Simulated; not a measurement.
# Offsets and T(E) for GaN/AlN, part 2 of 2

Is the second crystal in GaN/AlN a barrier for electrons, for holes, or both? The lead is GaN wurtzite(0001) and the layer set into it AlN wurtzite(0001), on a common net of side 3.22 Å (+0.0 % and +2.9 % against typed lattice constants near PBE's). Layer spacings come from each crystal relaxed along the normal on that net, and the joins take bond lengths estimated from both crystals. The first steps treat the bulk crystals alone. PBEsol has lattice constants of its own, so the true strain differs.

PBEsol DFT, plane waves, PAW files (the session's first sound run).

So far. Step 5 (Band edges, strain 0.0288, crystal AlN wurtzite(0001)): The searched edges give 3.41 eV, as on the mesh. Step 9 (Band offsets): The valence offset is -0.58 eV. The program warns that the averaged potential varies by up to 0.79 eV inside a window, over its limit of 0.03 eV, so these middles are not quite bulk-like. The climbs have opposite signs, a built-in field, so the offset depends on where the windows lie.

### Step 11. Relaxation

This step: PBEsol DFT, plane waves, PAW files.

The stack is relaxed at a fixed cell, since the spacings at the joins were only estimated. The total length stays as laid. The atoms in the middle of the lead are held.

The input, input.yaml:

```yaml
crystal:
  lattice:
    - [3.22, 0.0, 0.0]
    - [-1.61, 2.7886018002, 0.0]
    - [0.0, 0.0, 35.2254909741]
  atoms:
    - { symbol: "N", position: [0.3333333333, 0.6666666667, 0.0] }
    - { symbol: Ga, position: [0.6666666667, 0.3333333333, 0.0176367013] }
    - { symbol: "N", position: [0.6666666667, 0.3333333333, 0.0731816611] }
    - { symbol: Ga, position: [0.3333333333, 0.6666666667, 0.0908183624] }
    - { symbol: "N", position: [0.3333333333, 0.6666666667, 0.1463633221] }
    - { symbol: Ga, position: [0.6666666667, 0.3333333333, 0.1640000235] }
    - { symbol: "N", position: [0.6666666667, 0.3333333333, 0.2195449832] }
    - { symbol: Ga, position: [0.3333333333, 0.6666666667, 0.2371816845] }
    - { symbol: "N", position: [0.3333333333, 0.6666666667, 0.2927266443] }
    - { symbol: Ga, position: [0.6666666667, 0.3333333333, 0.3103633456] }
    - { symbol: "N", position: [0.6666666667, 0.3333333333, 0.3659083053] }
    - { symbol: Ga, position: [0.3333333333, 0.6666666667, 0.3835450067] }
    - { symbol: "N", position: [0.3333333333, 0.6666666667, 0.4390899664] }
    - { symbol: Ga, position: [0.6666666667, 0.3333333333, 0.4567266677] }
    - { symbol: "N", position: [0.6666666667, 0.3333333333, 0.5122716275] }
    - { symbol: Ga, position: [0.3333333333, 0.6666666667, 0.5299083288] }
    - { symbol: "N", position: [0.3333333333, 0.6666666667, 0.5849656194] }
    - { symbol: Al, position: [0.6666666667, 0.3333333333, 0.5997710018] }
    - { symbol: "N", position: [0.6666666667, 0.3333333333, 0.654056738] }
    - { symbol: Al, position: [0.3333333333, 0.6666666667, 0.6688621204] }
    - { symbol: "N", position: [0.3333333333, 0.6666666667, 0.7231478565] }
    - { symbol: Al, position: [0.6666666667, 0.3333333333, 0.737953239] }
    - { symbol: "N", position: [0.6666666667, 0.3333333333, 0.7922389751] }
    - { symbol: Al, position: [0.3333333333, 0.6666666667, 0.8070443576] }
    - { symbol: "N", position: [0.3333333333, 0.6666666667, 0.8613300937] }
    - { symbol: Al, position: [0.6666666667, 0.3333333333, 0.8761354762] }
    - { symbol: "N", position: [0.6666666667, 0.3333333333, 0.9304212123] }
    - { symbol: Al, position: [0.3333333333, 0.6666666667, 0.9452265947] }
kpoints:
  mp_grid: { grid: [12, 12, 1] }
scf:
  occupations: { method: fixed }
  max_iter: 120
hamiltonian:
  xc: pbesol
output:
  eigenvalues: false
  forces: true
relax:
  f_tol: 0.03
  max_steps: 40
  constraints: [{ sites: [4, 5, 6, 7, 8, 9, 10, 11] }]
```

Command:

```bash
> dft run input.yaml --threads 8 --pin off --max-ram 16384MiB --backend cpu --events-out ev --progress --plain --runs-dir out
```

It took 39 s on 8 threads of Intel Xeon at 2.70GHz, shared host; peak memory 1.8 GiB; 4.6 min of CPU time.

Relaxation path:

| step | energy less that of the first step (eV) | largest force component (eV/Å) |
| --- | --- | --- |
| 1 | 0.0000 | 0.5892 |
| 2 | -0.0350 | 0.2707 |
| 3 | -0.0429 | 0.0385 |
| 4 | -0.0430 | 0.0148 |

The run keeps the 6 symmetry operations that it works with, so distortions that break them were not tested.

The atoms that moved most (Å):

```csv
atom,dx,dy,dz,length
Al28,0.000,0.000,0.048,0.048
Al26,0.000,0.000,0.043,0.043
Al24,0.000,0.000,0.037,0.037
Al22,0.000,0.000,0.032,0.032
Al20,0.000,0.000,0.027,0.027
N27,0.000,0.000,0.024,0.024
Ga16,0.000,0.000,-0.021,0.021
Al18,0.000,0.000,0.019,0.019
```

The relaxed structure:

```xyz
28
Lattice="3.2200 0.0000 0.0000 -1.6100 2.7886 0.0000 0.0000 0.0000 35.2255" Properties=species:S:1:pos:R:3 pbc="T T T"
N     0.0000    1.8591    0.0166
Ga    1.6100    0.9295    0.6318
N     1.6100    0.9295    2.5921
Ga    0.0000    1.8591    3.1967
N     0.0000    1.8591    5.1557
Ga    1.6100    0.9295    5.7770
N     1.6100    0.9295    7.7336
Ga    0.0000    1.8591    8.3548
N     0.0000    1.8591   10.3114
Ga    1.6100    0.9295   10.9327
N     1.6100    0.9295   12.8893
Ga    0.0000    1.8591   13.5106
N     0.0000    1.8591   15.4706
Ga    1.6100    0.9295   16.0755
N     1.6100    0.9295   18.0368
Ga    0.0000    1.8591   18.6449
N     0.0000    1.8591   20.6086
Al    1.6100    0.9295   21.1465
N     1.6100    0.9295   23.0411
Al    0.0000    1.8591   23.5878
N     0.0000    1.8591   25.4807
Al    1.6100    0.9295   26.0269
N     1.6100    0.9295   27.9197
Al    0.0000    1.8591   28.4660
N     0.0000    1.8591   30.3587
Al    1.6100    0.9295   30.9052
N     1.6100    0.9295   32.7981
Al    0.0000    1.8591   33.3437
```

This step gave:

- free energy: -38418.0229 eV
- Fermi energy: 8.742 eV

The largest force component on a free atom ends at 0.015 eV/Å.

### Step 12. T(E) with relaxed joins

This step: PBEsol DFT, plane waves, PAW files; ballistic transmission by layer matching, the first crystal as both leads.

T(E) again on the relaxed positions.

The input, input.yaml:

```yaml
crystal:
  lattice:
    - [3.22, 0.0, 0.0]
    - [-1.61, 2.7886018002, 0.0]
    - [0.0, 0.0, 35.2254909741]
  atoms:
    - { symbol: "N", position: [0.3333333333, 0.6666666667, 0.0004701208] }
    - { symbol: Ga, position: [0.6666666667, 0.3333333333, 0.0179345899] }
    - { symbol: "N", position: [0.6666666667, 0.3333333333, 0.0735846252] }
    - { symbol: Ga, position: [0.3333333333, 0.6666666667, 0.0907500987] }
    - { symbol: "N", position: [0.3333333333, 0.6666666667, 0.1463633221] }
    - { symbol: Ga, position: [0.6666666667, 0.3333333333, 0.1640000235] }
    - { symbol: "N", position: [0.6666666667, 0.3333333333, 0.2195449832] }
    - { symbol: Ga, position: [0.3333333333, 0.6666666667, 0.2371816845] }
    - { symbol: "N", position: [0.3333333333, 0.6666666667, 0.2927266443] }
    - { symbol: Ga, position: [0.6666666667, 0.3333333333, 0.3103633456] }
    - { symbol: "N", position: [0.6666666667, 0.3333333333, 0.3659083053] }
    - { symbol: Ga, position: [0.3333333333, 0.6666666667, 0.3835450067] }
    - { symbol: "N", position: [0.3333333333, 0.6666666667, 0.4391866247] }
    - { symbol: Ga, position: [0.6666666667, 0.3333333333, 0.4563586344] }
    - { symbol: "N", position: [0.6666666667, 0.3333333333, 0.5120383245] }
    - { symbol: Ga, position: [0.3333333333, 0.6666666667, 0.5293015352] }
    - { symbol: "N", position: [0.3333333333, 0.6666666667, 0.5850468751] }
    - { symbol: Al, position: [0.6666666667, 0.3333333333, 0.6003184508] }
    - { symbol: "N", position: [0.6666666667, 0.3333333333, 0.6541020828] }
    - { symbol: Al, position: [0.3333333333, 0.6666666667, 0.6696239816] }
    - { symbol: "N", position: [0.3333333333, 0.6666666667, 0.7233599869] }
    - { symbol: Al, position: [0.6666666667, 0.3333333333, 0.7388654569] }
    - { symbol: "N", position: [0.6666666667, 0.3333333333, 0.7926002917] }
    - { symbol: Al, position: [0.3333333333, 0.6666666667, 0.8081072966] }
    - { symbol: "N", position: [0.3333333333, 0.6666666667, 0.8618398412] }
    - { symbol: Al, position: [0.6666666667, 0.3333333333, 0.8773526585] }
    - { symbol: "N", position: [0.6666666667, 0.3333333333, 0.931090081] }
    - { symbol: Al, position: [0.3333333333, 0.6666666667, 0.9465790714] }
kpoints:
  mp_grid: { grid: [12, 12, 1] }
scf:
  occupations: { method: fixed }
  max_iter: 120
hamiltonian:
  xc: pbesol
output:
  eigenvalues: true
  transmission:
    leads: [[6, 10]]
    kpoints: [[0.0, 0.0]]
    e_range: [-1.5, 3.8]
    de: 0.07
  write_potential: true
  write_density: true
  volumetric_format: npy
checkpoint:
  write: relaxed.run
  compress: false
  write_wavefunctions: false
```

The job ended after 19 s (8 threads; peak memory 1.9 GiB; 2.2 min of CPU time).

The run converged, but its result is set aside: the leads' potential steps by 413 meV from one period to the next, far too much for a lead.

### Step 13. Band offsets on the relaxed joins

This step: Band offsets by the line-up of averaged potentials, PBEsol DFT, plane waves, PAW files.

The spacings at the joins set the interface dipole, so the alignment is repeated on the relaxed stack.

The input, align.yaml:

```yaml
offset:
  left: { bulk: { run: GaN.run }, window: [5.58, 12.448], period: 5.1557 }
  right: { bulk: { run: AlN.run }, window: [24.262, 29.135], period: 4.8675 }
  interface: { run: relaxed.run, axis: 3 }
```

Command:

```bash
> dft align-bands align.yaml -- --threads 8 --pin off
```

Wall time 0.46 s (8 threads).

Numbers from this step:

* valence-band offset: -0.3673 eV
* conduction-band offset: 1.291 eV
* line-up of the mean potentials: 0.1212 eV
* climb of the potential across the left window: -0.5294 eV
* climb of the potential across the right window: 0.4271 eV

The valence offset is -0.37 eV. The program warns that the averaged potential varies by up to 0.53 eV inside a window, over its limit of 0.03 eV, so these middles are not quite bulk-like. The climbs have opposite signs, a built-in field, so the offset depends on where the windows lie. By hand: the valence edge lies +4.226 eV from the mean potential in the first crystal and +3.738 eV in the second, and the means differ by +0.121 eV across the join, so the offset is (+3.738) − (+4.226) + (+0.121) = -0.367 eV.

### Step 14. The same cell, other settings

This step: PBEsol DFT, plane waves, PAW files; ballistic transmission by layer matching, the first crystal as both leads; changed: total_charge = 6.

System of this step: GaN (16) / AlN (4). The cell holds 20 atoms: 10 N, 8 Ga and 2 Al. Cell: a = 3.220 Å, b = 3.220 Å, c = 25.490 Å, α = 90.0°, β = 90.0°, γ = 120.0°. Regions: 0: GaN, 16 atoms (8 N and 8 Ga); 1: AlN, 4 atoms (2 N and 2 Al). The structure's axis is c. The cell carries charge +6.

This run repeats an earlier one, its twin (the barrier run, GaN 16 / AlN 4), with one setting changed (total_charge; files written aside). The setting was drawn as a possible misstep, on purpose. Where the input is shown as a difference, that is against the step before, not the twin.

The input, input.yaml:

```yaml
crystal:
  lattice:
    - [3.22, 0.0, 0.0]
    - [-1.61, 2.7886018002, 0.0]
    - [0.0, 0.0, 25.4904166783]
  atoms:
    - { symbol: "N", position: [0.3333333333, 0.6666666667, 0.0] }
    - { symbol: Ga, position: [0.6666666667, 0.3333333333, 0.0243723542] }
    - { symbol: "N", position: [0.6666666667, 0.3333333333, 0.1011305533] }
    - { symbol: Ga, position: [0.3333333333, 0.6666666667, 0.1255029074] }
    - { symbol: "N", position: [0.3333333333, 0.6666666667, 0.2022611065] }
    - { symbol: Ga, position: [0.6666666667, 0.3333333333, 0.2266334607] }
    - { symbol: "N", position: [0.6666666667, 0.3333333333, 0.3033916598] }
    - { symbol: Ga, position: [0.3333333333, 0.6666666667, 0.3277640139] }
    - { symbol: "N", position: [0.3333333333, 0.6666666667, 0.404522213] }
    - { symbol: Ga, position: [0.6666666667, 0.3333333333, 0.4288945672] }
    - { symbol: "N", position: [0.6666666667, 0.3333333333, 0.5056527663] }
    - { symbol: Ga, position: [0.3333333333, 0.6666666667, 0.5300251205] }
    - { symbol: "N", position: [0.3333333333, 0.6666666667, 0.6067833195] }
    - { symbol: Ga, position: [0.6666666667, 0.3333333333, 0.6311556737] }
    - { symbol: "N", position: [0.6666666667, 0.3333333333, 0.7079138728] }
    - { symbol: Ga, position: [0.3333333333, 0.6666666667, 0.732286227] }
    - { symbol: "N", position: [0.3333333333, 0.6666666667, 0.8083705106] }
    - { symbol: Al, position: [0.6666666667, 0.3333333333, 0.8288302337] }
    - { symbol: "N", position: [0.6666666667, 0.3333333333, 0.9038482976] }
    - { symbol: Al, position: [0.3333333333, 0.6666666667, 0.9243080207] }
kpoints:
  mp_grid: { grid: [12, 12, 1] }
scf:
  occupations: { method: fixed }
  max_iter: 120
hamiltonian:
  xc: pbesol
output:
  eigenvalues: true
  transmission:
    leads: [[6, 10]]
    kpoints: [[0.0, 0.0]]
    e_range: [-1.5, 3.8]
    de: 0.07
  write_potential: true
  write_density: true
  volumetric_format: npy
total_charge: 6
```

Command:

```bash
> dft run input.yaml --threads 8 --pin off --max-ram 16384MiB --backend cpu --events-out ev --progress --plain --runs-dir out
```

Wall time 49 s (8 threads); peak memory 1.3 GiB.

The run ended with an error after its SCF cycle had converged; no result of it is taken.

The program's message: “Error: transmission: the occupations are fixed, or their smearing has no width, and the bands show no gap above the filled ones: solve more bands, or use a smearing of finite width”

The fault put into the input: a charge that the system can't hold (total_charge = 6).

### Step 15. Summary of results

* valence-band offset (barrier less lead): -0.582 eV
* conduction-band offset (barrier less lead): 1.08 eV
* valence-band offset, relaxed joins: -0.367 eV
* conduction-band offset, relaxed joins: 1.29 eV

On joins as laid the valence offset is -0.58 eV and the conduction offset +1.08 eV. The second crystal's gap straddles the lead's (type I), so it is a barrier for electrons and for holes. The averaged potential climbs by up to 0.79 eV across a window, a built-in field, so the offset depends on where it is read. The offsets join the lowest edges, whatever their valley, so carriers of one wavevector can meet a higher barrier. On relaxed joins the offsets are -0.37 and +1.29 eV. The averaged potential varies inside a window by more than the smaller offset, so the type isn't settled. A semilocal functional narrows gaps, and that error enters the offsets. The transmission is the mean over the listed wavevectors alone, without spin-orbit coupling.

[Logs are printed without paths, hosts, clocks, repeated set-up lines and the standing remarks that a program may print on its own settings, such as how far it seeks lower states.]

[Hosts, paths, dates, database ids (printed as entryN), source tags and the programs' standing remarks are cut or masked in the printed files.]
